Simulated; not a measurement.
```xyz
8
Lattice="3.166 0.000 0.000 -1.583 2.742 0.000 0.000 0.000 10.166" Properties=species:S:1:pos:R:3 pbc="T T T" subject="(AlN)3(ZnO)1 [0001] superlattice, started as wurtzite: phonons and vibrational spectra" method="DFT PBEsol, scalar-relativistic, plane waves, PAW" program="unnamed code" settings_of_one_run="cutoff 420 eV, 15×15×4 k-mesh, Methfessel-Paxton occupations, smearing width 0.2 eV" cost="1 run, 2.3 min in all on 8 threads of Intel Xeon Platinum 8259CL at 2.50GHz (Skylake/Cascade Lake), shared host (the runs of this entry)" notes="The structure was built from a prototype and need not be the compound’s stable phase. With no gap, or one that is small against the smearing, the frequencies hang on the k mesh and the smearing, most of all near Kohn anomalies. A semilocal functional can close a gap that the real compound would have, so the metallic treatment may be an artefact of the level. The starting cell was built on a prototype and not taken from a measurement, so the phase need not exist. These are harmonic frequencies at zero temperature: anharmonic shifts, linewidths and thermal expansion are left out." space_group_within_0p01_a="P3m1" volume_per_atom="11.0 Å³" electronic_character="no gap on this mesh" highest_optical_mode_at_the_zone_centre_no_lo_to_term="810 cm⁻¹" lowest_optical_zone_centre_mode="83.5 cm⁻¹" imaginary_modes_at_gamma_the_only_wavevector_solved="none"
Al    0.000    1.828    0.053
Al    1.583    0.914    2.564
Al    0.000    1.828    5.080
N     0.000    1.828    1.910
N     1.583    0.914    4.421
N     0.000    1.828    6.946
O     1.583    0.914    9.796
Zn    1.583    0.914    7.353
```

[Logs are printed without paths, hosts, clocks, repeated set-up lines and the standing remarks that a program may print on its own settings, such as how far it seeks lower states.]

[Hosts, paths, dates, database ids (printed as entryN), source tags and the programs' standing remarks are cut or masked in the printed files.]
